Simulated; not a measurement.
# C2H4 on Mg(0001), hcp start, 2x2 cell: work function, bands and core levels, part 2 of 3

What would XPS and UPS show for C2H4 on Mg(0001), hcp start, 2x2 cell?

DFT, PBE, plane-wave PAW, default files, scalar-relativistic.

So far, work function, upper face (eV): step 2 (the clean face) 3.76; step 3 (relaxing the atoms) 3.43.

## Step 4: Layer-resolved bands, DOS and potential (continued)

Peaks of A(k,E) at the labelled points: for each region the eleven nearest the zero at most, each over 6 % of that point's highest, less those above the energy where the solved bands run out; weight and spread sum the levels within three half widths or 0.3 eV, so near peaks share levels. Peaks of the spectral function, the first 40 of 131 rows:

| point | weight on | E (eV) | A (1/eV) | weight near the peak | rms spread of levels (eV) |
| --- | --- | --- | --- | --- | --- |
| K | total | -1.42 | 0.778 | 0.112 | 0 |
| K | total | -0.64 | 3.335 | 0.872 | 0.113 |
| K | total | -0.28 | 11.56 | 2.979 | 0.07 |
| K | total | 0.4 | 12.33 | 2.385 | 0.036 |
| K | total | 0.84 | 3.496 | 0.536 | 0.03 |
| K | total | 1.7 | 2.726 | 1.114 | 0.095 |
| K | total | 1.9 | 5.078 | 1.114 | 0.095 |
| K | total | 2.26 | 6.624 | 1.63 | 0.043 |
| K | total | 2.34 | 6.789 | 1.63 | 0.043 |
| K | total | 2.68 | 1.63 | 0.281 | 0.03 |
| K | total | 3.24 | 2.802 | 0.816 | 0.101 |
| K | top | -2.22 | 0.359 | 0.055 | 0 |
| K | top | -1.42 | 0.694 | 0.106 | 0 |
| K | top | -0.64 | 2.046 | 0.456 | 0.105 |
| K | top | -0.4 | 1.165 | 0.641 | 0.168 |
| K | top | -0.3 | 1.028 | 0.329 | 0.086 |
| K | top | 0.42 | 3.934 | 0.741 | 0.044 |
| K | top | 0.84 | 0.65 | 0.105 | 0.058 |
| K | top | 1.7 | 0.937 | 0.35 | 0.098 |
| K | top | 1.9 | 1.488 | 0.35 | 0.098 |
| K | top | 2.34 | 1.982 | 0.368 | 0.036 |
| K | top | 2.68 | 0.537 | 0.095 | 0.03 |
| K | middle | -0.64 | 0.965 | 0.292 | 0.112 |
| K | middle | -0.3 | 5.944 | 1.463 | 0.066 |
| K | middle | 0.4 | 2.312 | 0.448 | 0.032 |
| K | middle | 0.84 | 1.363 | 0.21 | 0.014 |
| K | middle | 1.7 | 0.87 | 0.34 | 0.096 |
| K | middle | 1.9 | 1.532 | 0.34 | 0.096 |
| K | middle | 2.28 | 2.457 | 0.642 | 0.042 |
| K | middle | 2.34 | 2.81 | 0.642 | 0.042 |
| K | middle | 2.68 | 0.553 | 0.098 | 0.03 |
| K | middle | 3.24 | 0.746 | 0.216 | 0.101 |
| K | middle | 3.44 | 0.778 | 0.331 | 0.171 |
| K | bottom | -0.26 | 4.724 | 1.185 | 0.064 |
| K | bottom | 0.38 | 6.356 | 1.195 | 0.028 |
| K | bottom | 0.84 | 1.483 | 0.22 | 0.013 |
| K | bottom | 1.7 | 0.918 | 0.423 | 0.091 |
| K | bottom | 1.9 | 2.055 | 0.423 | 0.091 |
| K | bottom | 2.26 | 3.151 | 0.62 | 0.039 |
| K | bottom | 2.68 | 0.538 | 0.088 | 0.029 |

The DOS has structure finer than the step of the table below, so its rows give means over 0.5 eV, whole bins alone (the curve runs from -16.8 to 4.03 eV). Peaks (eV: height): total -5.08: 8.40, -1.57: 7.88, 0.12: 8.58, 1.12: 10.2; Mg 3s -3.88: 5.16, -2.98: 5.60, -2.48: 5.03, -2.08: 5.40; Mg 3p* -0.07: 5.45; C 2p -10.97: 1.39, -7.67: 4.54, -6.47: 4.97, -5.17: 3.46; H 1s -14.78: 1.74, -10.97: 2.55, -7.67: 2.05, -5.17: 2.93.

* holds the states left over by the projection beside any projected weight of its own. DOS against E, zero at the Fermi level; means over each step; values in states/eV/cell:

| E (eV) | total | Mg 3s | Mg 3p* | C 2p | H 1s | C 2s |
| --- | --- | --- | --- | --- | --- | --- |
| -16.0 | 0 | 0 | 0 | 0 | 0 | 0 |
| -15.5 | 9.3e-4 | 2.6e-5 | 0 | 6.1e-5 | 2.4e-4 | 6.0e-4 |
| -15.0 | 2.76 | 0.0762 | 1.8e-4 | 0.182 | 0.702 | 1.76 |
| -14.5 | 1.24 | 0.0343 | 8.0e-5 | 0.0819 | 0.316 | 0.794 |
| -14.0 | 0 | 0 | 0 | 0 | 0 | 0 |
| -13.5 | 0 | 0 | 0 | 0 | 0 | 0 |
| -13.0 | 0 | 0 | 0 | 0 | 0 | 0 |
| -12.5 | 0 | 0 | 0 | 0 | 0 | 0 |
| -12.0 | 0 | 0 | 0 | 0 | 0 | 0 |
| -11.5 | 0.101 | 0.00122 | 0.00170 | 0.0201 | 0.0367 | 0.0411 |
| -11.0 | 3.81 | 0.0440 | 0.0622 | 0.761 | 1.39 | 1.55 |
| -10.5 | 0.0866 | 9.4e-4 | 0.00136 | 0.0173 | 0.0318 | 0.0352 |
| -10.0 | 0 | 0 | 0 | 0 | 0 | 0 |
| -9.5 | 0 | 0 | 0 | 0 | 0 | 0 |
| -9.0 | 0 | 0 | 0 | 0 | 0 | 0 |
| -8.5 | 0 | 0 | 0 | 0 | 0 | 0 |
| -8.0 | 0.920 | 0.0235 | 0.0153 | 0.608 | 0.273 | 2.4e-4 |
| -7.5 | 3.08 | 0.0697 | 0.0491 | 2.04 | 0.919 | 8.0e-4 |
| -7.0 | 0.197 | 0.0721 | 0.00210 | 0.0988 | 0.0235 | 4.3e-4 |
| -6.5 | 4.74 | 1.17 | 0.0564 | 2.84 | 0.654 | 0.0174 |
| -6.0 | 1.98 | 1.73 | 0.0141 | 0.195 | 0.0336 | 0.00378 |
| -5.5 | 4.05 | 2.92 | 0.0389 | 0.663 | 0.423 | 0.00452 |
| -5.0 | 6.75 | 3.32 | 0.0832 | 1.93 | 1.42 | 0.00288 |
| -4.5 | 4.33 | 3.35 | 0.108 | 0.837 | 0.0316 | 0.00159 |
| -4.0 | 4.90 | 4.17 | 0.201 | 0.496 | 0.0244 | 0.00430 |
| -3.5 | 4.65 | 3.58 | 0.313 | 0.706 | 0.0310 | 0.0192 |
| -3.0 | 5.87 | 4.84 | 0.585 | 0.399 | 0.0261 | 0.0158 |
| -2.5 | 5.16 | 3.99 | 0.780 | 0.346 | 0.0225 | 0.0194 |
| -2.0 | 6.63 | 4.65 | 1.41 | 0.500 | 0.0346 | 0.0325 |
| -1.5 | 7.28 | 4.43 | 2.12 | 0.644 | 0.0353 | 0.0531 |
| -1.0 | 7.60 | 3.38 | 3.35 | 0.742 | 0.0579 | 0.0719 |
| -0.5 | 7.72 | 2.56 | 4.36 | 0.646 | 0.0619 | 0.0956 |
| 0.0 | 8.33 | 2.50 | 5.27 | 0.385 | 0.0679 | 0.108 |
| 0.5 | 6.54 | 1.75 | 4.43 | 0.210 | 0.0574 | 0.0913 |
| 1.0 | 8.95 | 2.79 | 5.88 | 0.148 | 0.0661 | 0.0682 |
| 1.5 | 8.63 | 1.53 | 6.77 | 0.127 | 0.130 | 0.0824 |
| 2.0 | 9.17 | 1.53 | 7.24 | 0.116 | 0.186 | 0.0907 |
| 2.5 | 10.7 | 1.59 | 8.54 | 0.126 | 0.300 | 0.122 |
| 3.0 | 10.5 | 0.985 | 8.91 | 0.146 | 0.348 | 0.124 |
| 3.5 | 11.6 | 0.883 | 10.1 | 0.169 | 0.395 | 0.119 |

Sums over each group's atoms; a table of it gives point samples, which can step over narrow peaks. DOS of the group against E, zero at the Fermi level; values in states/eV:

| E (eV) | adsorbate: C 2p | other layers: Mg 3s | layer 3: Mg 3s | layer 2: Mg 3s | layer 1: Mg 3s | adsorbate: H 1s | adsorbate: C 2s |
| --- | --- | --- | --- | --- | --- | --- | --- |
| -16 | 0 | 0 | 0 | 0 | 0 | 0 | 0 |
| -15 | 0.184 | 0 | 0 | 5.1e-5 | 0.0771 | 0.710 | 1.79 |
| -14 | 0 | 0 | 0 | 0 | 0 | 0 | 0 |
| -13 | 0 | 0 | 0 | 0 | 0 | 0 | 0 |
| -12 | 0 | 0 | 0 | 0 | 0 | 0 | 0 |
| -11 | 0.966 | 0 | 1.7e-6 | 1.6e-4 | 0.0554 | 1.77 | 1.97 |
| -10 | 0 | 0 | 0 | 0 | 0 | 0 | 0 |
| -9 | 0 | 0 | 0 | 0 | 0 | 0 | 0 |
| -8 | 0.255 | 0 | 4.0e-6 | 2.5e-4 | 0.0104 | 0.115 | 9.8e-5 |
| -7 | 0.0146 | 0.00172 | 0.00692 | 0.00927 | 0.00438 | 0.00352 | 4.4e-5 |
| -6 | 0.125 | 0.231 | 0.546 | 0.492 | 0.211 | 0.0191 | 0.00305 |
| -5 | 1.96 | 0.710 | 1.11 | 0.988 | 0.823 | 1.44 | 0.00299 |
| -4 | 0.463 | 1.07 | 1.10 | 1.39 | 0.699 | 0.0238 | 0.00436 |
| -3 | 0.382 | 1.44 | 1.28 | 1.41 | 1.01 | 0.0267 | 0.0148 |
| -2 | 0.526 | 1.41 | 0.977 | 0.990 | 1.33 | 0.0367 | 0.0327 |
| -1 | 0.741 | 0.911 | 0.888 | 0.819 | 0.829 | 0.0579 | 0.0719 |
| 0 | 0.373 | 0.589 | 0.614 | 0.646 | 0.706 | 0.0692 | 0.111 |
| 1 | 0.149 | 0.891 | 0.686 | 0.631 | 0.802 | 0.0663 | 0.0671 |
| 2 | 0.111 | 0.378 | 0.405 | 0.408 | 0.365 | 0.174 | 0.0879 |
| 3 | 0.143 | 0.245 | 0.171 | 0.206 | 0.344 | 0.339 | 0.122 |

This run's widths, added to any smearing of the DOS itself: Gaussian 0.6 eV, Lorentzian 0.2 eV plus 0.05 an eV of depth. Table of intensity by binding energy, zero at the Fermi level; values in % of the maximum within 13 eV:

| binding energy (eV) | 21.2 eV | 100 eV | 250 eV | 1486.7 eV | 8047.8 eV |
| --- | --- | --- | --- | --- | --- |
| -1 | 1.81 | 2.88 | 3.24 | 3.26 | 3.07 |
| 0 | 17.8 | 33.0 | 39.4 | 35.7 | 32.2 |
| 1 | 40.7 | 65.6 | 76.1 | 81.6 | 78.4 |
| 2 | 31.7 | 52.3 | 73.1 | 99.1 | 99.4 |
| 3 | 30.7 | 46.1 | 63.5 | 92.9 | 95.5 |
| 4 | 40.7 | 51.6 | 58.2 | 80.6 | 82.9 |
| 5 | 96.4 | 89.0 | 66.3 | 67.5 | 67.8 |
| 6 | 58.8 | 59.6 | 42.6 | 41.3 | 41.2 |
| 7 | 62.3 | 59.3 | 29.3 | 12.9 | 11.6 |
| 8 | 54.1 | 49.1 | 22.2 | 5.36 | 3.84 |
| 9 | 9.13 | 12.1 | 8.90 | 3.66 | 2.35 |
| 10 | 10.6 | 23.3 | 22.3 | 8.64 | 4.17 |
| 11 | 39.5 | 99.4 | 99.4 | 36.9 | 16.0 |
| 12 | - | 24.3 | 24.4 | 9.30 | 4.21 |
| 13 | - | 14.6 | 15.5 | 6.09 | 2.81 |
| 14 | - | 43.4 | 47.9 | 18.7 | 8.18 |
| 15 | - | 105 | 116 | 45.2 | 19.5 |
| 16 | - | 22.4 | 24.7 | 9.67 | 4.26 |

Maxima picked by a test of local sharpness, so broad peaks and shoulders can be missing; peaks within 0.45 eV of a curve's cut are left out. Valence peaks, by row:

| photon energy (eV) | binding energy (eV) | height (% of the maximum within 13 eV) | main shell | its share (%) |
| --- | --- | --- | --- | --- |
| 21.2 | 7.6 | 77.01 | C 2p | 71.96 |
| 21.2 | 6.5 | 85.38 | C 2p | 79.66 |
| 21.2 | 5.1 | 100 | C 2p | 62.48 |
| 21.2 | 1.15 | 41.23 | C 2p | 82.78 |
| 100 | 14.8 | 112.7 | C 2s | 91.9 |
| 100 | 11 | 100 | C 2s | 77.71 |
| 100 | 7.6 | 68.91 | C 2p | 84.48 |
| 100 | 6.5 | 83.86 | C 2p | 85.18 |
| 100 | 5.1 | 90.85 | C 2p | 72.22 |
| 100 | 3.45 | 51.02 | C 2p | 62.99 |
| 100 | 1.05 | 65.77 | C 2p | 54.13 |
| 250 | 14.8 | 125.2 | C 2s | 96.53 |
| 250 | 11 | 100 | C 2s | 90.69 |
| 250 | 7.6 | 30.28 | C 2p | 71.85 |
| 250 | 6.4 | 45.92 | C 2p | 56.73 |
| 250 | 5 | 66.42 | Mg 3s | 53.78 |
| 250 | 3.1 | 63.69 | Mg 3s | 75.06 |
| 250 | 1.5 | 77.14 | Mg 3s | 62.92 |
| 1487 | 14.8 | 48.63 | C 2s | 97.03 |
| 1487 | 11 | 37.07 | C 2s | 95.51 |
| 1487 | 2.95 | 93.15 | Mg 3s | 97.39 |
| 1487 | 1.85 | 100 | Mg 3s | 95.29 |
| 8048 | 14.8 | 21 | C 2s | 94.76 |
| 8048 | 11 | 16.05 | C 2s | 93.06 |
| 8048 | 2.95 | 95.66 | Mg 3s | 99.27 |
| 8048 | 1.85 | 100 | Mg 3s | 98.63 |

The planar mean, electrostatic potential oscillates, so the rows of the table below give means over windows of 2.58 Å about each position, cut where the curve ends. Its maxima inside the range that stand out by 2 % of the span (Å: eV): 8.8: 0.902, 11.4: 0.927, 14.0: 0.977, 16.5: 0.314. Its minima: 7.5: -11.9, 10.1: -11.8, 12.7: -11.8, 15.2: -11.7, 17.3: -2.42.

From the Fermi level. Table of planar mean, electrostatic potential by z; means over each step:

| z (Å) | planar mean, electrostatic potential (eV) |
| --- | --- |
| 1.29 | 3.66 |
| 3.87 | 3.68 |
| 6.45 | -1.92 |
| 9.03 | -4.11 |
| 11.61 | -4.12 |
| 14.19 | -4.04 |
| 16.77 | -2.05 |
| 19.35 | 3.25 |
| 21.93 | 3.43 |

Shapes are the site's partial DOS without matrix elements, which overweights lines from ligand s bands. Intensity against emission energy less the core level's binding energy, zero at the Fermi level; read off at these points; values in % of the unpolarised maximum:

| emission energy less the core level's binding energy (eV) | C K | C K, E along x | C K, E along y | C K, E along z | Mg L2,3 |
| --- | --- | --- | --- | --- | --- |
| -16.50 | 0.862 | 1.92 | 0.392 | 0.277 | 0.143 |
| -16.00 | 1.48 | 3.62 | 0.438 | 0.371 | 0.218 |
| -15.50 | 3.16 | 8.40 | 0.493 | 0.602 | 0.436 |
| -15.00 | 5.64 | 15.4 | 0.561 | 0.936 | 0.778 |
| -14.50 | 5.26 | 14.2 | 0.639 | 0.918 | 0.722 |
| -14.00 | 2.95 | 7.45 | 0.735 | 0.667 | 0.402 |
| -13.50 | 1.91 | 4.28 | 0.857 | 0.586 | 0.260 |
| -13.00 | 1.88 | 3.96 | 1.01 | 0.655 | 0.233 |
| -12.50 | 2.57 | 5.62 | 1.22 | 0.871 | 0.249 |
| -12.00 | 5.13 | 12.3 | 1.52 | 1.52 | 0.309 |
| -11.50 | 12.9 | 33.5 | 1.95 | 3.40 | 0.480 |
| -11.00 | 20.2 | 52.8 | 2.57 | 5.15 | 0.656 |
| -10.50 | 13.6 | 33.7 | 3.43 | 3.70 | 0.577 |
| -10.00 | 6.63 | 12.8 | 4.95 | 2.17 | 0.517 |
| -9.50 | 5.48 | 6.38 | 8.09 | 1.98 | 0.593 |
| -9.00 | 8.10 | 5.12 | 16.7 | 2.45 | 0.766 |
| -8.50 | 20.9 | 6.02 | 52.9 | 3.60 | 1.15 |
| -8.00 | 59.5 | 10.1 | 162 | 6.57 | 2.07 |
| -7.68 | 80.5 | 16.5 | 213 | 11.7 | 2.98 |
| -7.50 | 81.4 | 24.0 | 202 | 18.2 | 3.74 |
| -7.00 | 78.9 | 80.8 | 90.2 | 65.7 | 9.59 |
| -6.50 | 99.6 | 148 | 34.5 | 116 | 23.6 |
| -6.00 | 71.5 | 98.9 | 46.4 | 69.0 | 40.3 |
| -5.50 | 74.7 | 53.9 | 138 | 32.1 | 55.5 |
| -5.18 | 91.5 | 51.7 | 187 | 36.0 | 63.1 |
| -5.08 | 92.8 | 53.4 | 185 | 40.0 | 65.5 |
| -5.00 | 91.9 | 55.2 | 176 | 44.0 | 67.3 |
| -4.50 | 68.7 | 64.8 | 70.8 | 70.3 | 76.0 |
| -4.00 | 51.1 | 55.4 | 19.1 | 78.8 | 83.1 |
| -3.50 | 46.3 | 44.2 | 9.23 | 85.4 | 88.3 |
| -3.00 | 37.2 | 29.3 | 6.43 | 75.9 | 95.9 |
| -2.50 | 32.3 | 18.5 | 4.93 | 73.4 | 95.3 |
| -2.00 | 38.2 | 16.3 | 4.19 | 94.2 | 99.6 |
| -1.50 | 48.1 | 15.1 | 3.48 | 126 | 94.0 |
| -1.08 | 52.4 | 13.2 | 3.06 | 141 | 79.8 |
| -1.00 | 52.0 | 12.7 | 3.00 | 140 | 77.1 |
| -0.50 | 43.3 | 9.75 | 2.48 | 117 | 58.1 |
| 0.00 | 21.5 | 5.13 | 1.59 | 55.7 | 28.8 |
| 0.50 | 4.75 | 1.56 | 0.903 | 10.9 | 5.22 |
| 1.00 | 1.42 | 0.773 | 0.687 | 2.72 | 0.901 |

Sums over each group's atoms; left-over states aren't shared out by site. Site centres, by row:

| group | element | shell | occupied states | centre of occupied part (eV) | centre up to the window's top (eV) |
| --- | --- | --- | --- | --- | --- |
| adsorbate | H | 1s | 3.293 | -8.364 | -5.95 |
| adsorbate | C | 2s | 2.293 | -12.31 | -10.08 |
| adsorbate | C | 2p | 7.482 | -5.343 | -4.74 |
| layer 1 | Mg | 3s | 5.207 | -3.171 | -1.855 |
| layer 2 | Mg | 3s | 5.877 | -3.233 | -2.241 |
| layer 3 | Mg | 3s | 5.922 | -3.226 | -2.267 |
| other layers | Mg | 3s | 5.794 | -2.943 | -1.875 |

The broadened DOS, unweighted empty DOS by E, zero at the Fermi level; read off at these points:

| E (eV) | broadened DOS, unweighted empty DOS (states/eV/cell) |
| --- | --- |
| -0.93 | 0.00160 |
| -0.72 | 0.0224 |
| -0.62 | 0.0684 |
| -0.42 | 0.427 |
| -0.33 | 0.879 |
| -0.12 | 2.58 |
| -0.03 | 3.73 |
| 0.17 | 5.78 |
| 0.28 | 6.39 |
| 0.47 | 6.78 |
| 0.57 | 6.86 |
| 0.78 | 7.42 |
| 0.88 | 7.89 |
| 1.07 | 8.69 |
| 1.18 | 8.86 |
| 1.38 | 8.85 |
| 1.48 | 8.82 |
| 1.68 | 8.91 |
| 1.77 | 9.01 |
| 1.98 | 9.34 |
| 2.08 | 9.59 |
| 2.27 | 10.1 |
| 2.38 | 10.3 |
| 2.58 | 10.4 |
| 2.67 | 10.4 |
| 2.88 | 10.4 |
| 2.98 | 10.5 |
| 3.17 | 10.8 |
| 3.27 | 11.1 |
| 3.48 | 11.8 |

Recipe: projected DOS times atomic cross section and asymmetry factor (linear light, 0° from the polarisation), occupied states only, Fermi edge at 300 K, a Lorentzian width of 0.2 eV growing by 0.05 eV per eV of binding energy, and a resolution of 0.6 eV. Each atom is damped by exp[−depth/(λ cos θ)], θ = 60° from the normal, λ from the universal curve. Curves are cut 10 eV under the photon energy, above any shell that the free atom's threshold puts out of reach, or at the lower edge of the window: 11.2 eV at 21.2 eV, 16.8 eV at 100 eV, 16.8 eV at 250 eV, 16.8 eV at 1486.7 eV and 16.8 eV at 8047.8 eV. A star in tables and legends marks shells that hold the states left over by the projection (18.4 % of the filled ones), a stand-in for orbitals that the files don't project on. Matrix elements of the solid and inelastic losses aren't modelled, nor non-dipole terms, which matter above 3 keV.

Share of each shell in the spectrum's area (%), by photon energy:

| shell | 21.2 eV | 100 eV | 250 eV | 1486.7 eV | 8047.8 eV |
| --- | --- | --- | --- | --- | --- |
| H 1s | 23.2 | 5.8 | 2.5 | 0.3 | 0.1 |
| C 2s | 2.5 | 37.9 | 45.5 | 22.7 | 11.0 |
| C 2p | 69.8 | 44.2 | 17.0 | 1.0 | 0.1 |
| Mg 3s | 4.4 | 10.2 | 31.8 | 74.8 | 88.7 |
| Mg 3p* | 0.1 | 1.8 | 3.2 | 1.2 | 0.2 |

Cross sections used, in Mb an electron:

| shell | 21.2 eV | 100 eV | 250 eV | 1486.7 eV | 8047.8 eV |
| --- | --- | --- | --- | --- | --- |
| H 1s | 1.9 | 0.019 | 0.0011 | 3.0e-6 | 9.6e-9 |
| C 2s | 0.58 | 0.18 | 0.028 | 3.1e-4 | 2.0e-6 |
| C 2p | 2.7 | 0.079 | 0.0047 | 9.8e-6 | 1.2e-8 |
| Mg 3s | 0.12 | 0.029 | 0.0069 | 1.8e-4 | 2.0e-6 |
| Mg 3p* | 0.039 | 0.016 | 0.0023 | 1.3e-5 | 2.9e-8 |

Regions along c: top from 14.0 to 21.7 Å, middle from 10.5 to 14.0 Å, bottom from 3.5 to 10.5 Å.

States with weight above 0.08 nearest the zero at K of the zone, within the window kept, -7.7 to 4.0 eV (levels that the program groups as degenerate share a row):

| E (eV) | weight, total | weight, top | weight, middle | weight, bottom |
| --- | --- | --- | --- | --- |
| -1.42 | 0.11 | 0.11 | 0.01 | 0.00 |
| -0.64 | 0.46 | 0.31 | 0.12 | 0.03 |
| -0.41 | 0.41 | 0.14 | 0.17 | 0.10 |
| -0.30 | 0.99 | 0.10 | 0.63 | 0.26 |
| -0.26 | 0.83 | 0.03 | 0.34 | 0.47 |
| -0.18 | 0.74 | 0.06 | 0.32 | 0.36 |
| 0.38 | 0.99 | 0.07 | 0.15 | 0.77 |
| 0.41 | 0.70 | 0.41 | 0.14 | 0.15 |
| 0.45 | 0.67 | 0.24 | 0.15 | 0.27 |
| 0.85 | 0.52 | 0.09 | 0.21 | 0.22 |

States with weight above 0.08 nearest the zero at Γ of the zone, within the window kept, -7.7 to 4.0 eV (levels that the program groups as degenerate share a row):

| E (eV) | weight, total | weight, top | weight, middle | weight, bottom |
| --- | --- | --- | --- | --- |
| -2.20 | 0.63 | 0.16 | 0.14 | 0.34 |
| -1.16 | 0.09 | 0.03 | 0.02 | 0.04 |
| -0.99 | 0.32 | 0.10 | 0.09 | 0.14 |
| -0.27 | 0.33 | 0.11 | 0.10 | 0.13 |
| 0.72 | 0.21 | 0.06 | 0.05 | 0.10 |
| 1.36 | 0.66 | 0.24 | 0.11 | 0.29 |
| 2.06 | 0.09 | 0.02 | 0.01 | 0.05 |
| 2.52 | 0.46 | 0.39 | 0.01 | 0.02 |
| 2.77 | 0.53 | 0.12 | 0.07 | 0.25 |
| 3.33 | 0.71 | 0.35 | 0.05 | 0.17 |

The largest force component on a free atom is 0.007 eV/Å, so the atoms are at rest for these settings too. At the Fermi level the DOS is 8.31 states/eV a cell.

## Step 5: Z+1 stand-in on atom 7

System of this step: Mg15AlH4C2. The cell holds 22 atoms: 4 H, 2 C, 1 Al and 15 Mg. Cell: a = 6.380 Å, b = 6.380 Å, c = 24.485 Å, α = 90.0°, β = 90.0°, γ = 60.0°. It derives from Mg. Regions: ad, 6 atoms (4 H and 2 C); L1, 4 atoms (1 Al and 3 Mg); L2, 4 atoms (4 Mg); L3, 4 atoms (4 Mg); rest, 4 atoms (4 Mg). Vacuum lies along c.

An atom with a screened core hole acts much like the next element, so total energies with that element on different sites give core-level shifts.

input.yaml reads:

```yaml
crystal:
  lattice:
    - [6.38, 0.0, 0.0]
    - [3.19, 5.5252420761, 0.0]
    - [0.0, 0.0, 24.485]
  atoms:
    - { symbol: H, position: [0.094798783, 0.4429517228, 0.7188935624] }
    - { symbol: H, position: [0.2473125264, 0.1259692029, 0.72125192] }
    - { symbol: H, position: [0.463620736, 0.4429455673, 0.7188496572] }
    - { symbol: H, position: [0.6279186796, 0.1259650901, 0.7212468553] }
    - { symbol: C, position: [0.2411215258, 0.2792833642, 0.6992442927] }
    - { symbol: C, position: [0.4808184341, 0.2792672521, 0.6992339988] }
    - { symbol: Al, position: [0.0039097717, -0.0077928886, 0.619872096] }
    - { symbol: Mg, position: [0.4867908996, 0.0267393986, 0.6283771516] }
    - { symbol: Mg, position: [-0.0060589831, 0.4976470754, 0.6254500374] }
    - { symbol: Mg, position: [0.5088955545, 0.4977383279, 0.6254115881] }
    - { symbol: Mg, position: [0.8343220442, 0.3315663773, 0.5185210451] }
    - { symbol: Mg, position: [0.3319854096, 0.3362171425, 0.518822455] }
    - { symbol: Mg, position: [0.8296802672, 0.8340822105, 0.5175171061] }
    - { symbol: Mg, position: [0.3363145255, 0.8341063354, 0.5175098636] }
    - { symbol: Mg, position: [0.0, 0.0, 0.412293241] }
    - { symbol: Mg, position: [0.5, 0.0, 0.412293241] }
    - { symbol: Mg, position: [0.0, 0.5, 0.412293241] }
    - { symbol: Mg, position: [0.5, 0.5, 0.412293241] }
    - { symbol: Mg, position: [0.833333333, 0.333333333, 0.306309986] }
    - { symbol: Mg, position: [0.333333333, 0.333333333, 0.306309986] }
    - { symbol: Mg, position: [0.833333333, 0.833333333, 0.306309986] }
    - { symbol: Mg, position: [0.333333333, 0.833333333, 0.306309986] }
kpoints:
  mp_grid: { grid: [6, 6, 1] }
scf:
  occupations: { method: fermi_dirac, width: 0.05 }
  n_extra_bands: 19
hamiltonian:
  xc: pbe
  pseudopotentials: { kind: paw }
output:
  forces: true
  write_potential: true
  volumetric_format: []
efield:
  axis: 3
  dipole_correction: true
```

The run is started by

```bash
$ dft run input.yaml --threads 8 --pin off --max-ram 20480MiB --backend cpu --events-out ev --progress --plain --runs-dir out
```

The job ended after 19 s (8 threads of Intel Xeon at 2.60GHz (Ice Lake), shared host; peak memory 3.9 GiB; 2.5 min of CPU time).

Numbers from this step:

- free energy: -29956.6851 eV
- energy at zero smearing: -29956.6514 eV
- smearing term TS: 0.06747 eV
- Fermi energy: 0.6122 eV

## Step 6: Z+1 stand-in on atom 10

System of this step: Mg15AlH4C2. The cell holds 22 atoms: 4 H, 2 C, 15 Mg and 1 Al. Cell: a = 6.380 Å, b = 6.380 Å, c = 24.485 Å, α = 90.0°, β = 90.0°, γ = 60.0°. It derives from Mg. Regions: ad, 6 atoms (4 H and 2 C); L1, 4 atoms (3 Mg and 1 Al); L2, 4 atoms (4 Mg); L3, 4 atoms (4 Mg); rest, 4 atoms (4 Mg). Vacuum lies along c.

The same swap on atom 10.

Changes to input.yaml since step 5:

```diff
@@ -12,6 +12,6 @@
     - { symbol: C, position: [0.4808184341, 0.2792672521, 0.6992339988] }
-    - { symbol: Al, position: [0.0039097717, -0.0077928886, 0.619872096] }
+    - { symbol: Mg, position: [0.0039097717, -0.0077928886, 0.619872096] }
     - { symbol: Mg, position: [0.4867908996, 0.0267393986, 0.6283771516] }
     - { symbol: Mg, position: [-0.0060589831, 0.4976470754, 0.6254500374] }
-    - { symbol: Mg, position: [0.5088955545, 0.4977383279, 0.6254115881] }
+    - { symbol: Al, position: [0.5088955545, 0.4977383279, 0.6254115881] }
     - { symbol: Mg, position: [0.8343220442, 0.3315663773, 0.5185210451] }
```

It took 19 s on 8 threads; peak memory 3.9 GiB.

Numbers from this step:

```yaml
free_energy: -29956.7590 eV
energy_at_zero_smearing: -29956.7228 eV
smearing_term_ts: 0.07225 eV
fermi_energy: 0.7145 eV
```

[end of part 2 of 3]

[Logs are printed without paths, hosts, clocks, repeated set-up lines and the standing remarks that a program may print on its own settings, such as how far it seeks lower states.]

[Hosts, paths, dates, database ids (printed as entryN), source tags and the programs' standing remarks are cut or masked in the printed files.]

[Maps of the electrostatic potential energy from the program leave out the sawtooth potential of an applied field or a dipole correction, so their vacuum need not be flat; work functions include it.]
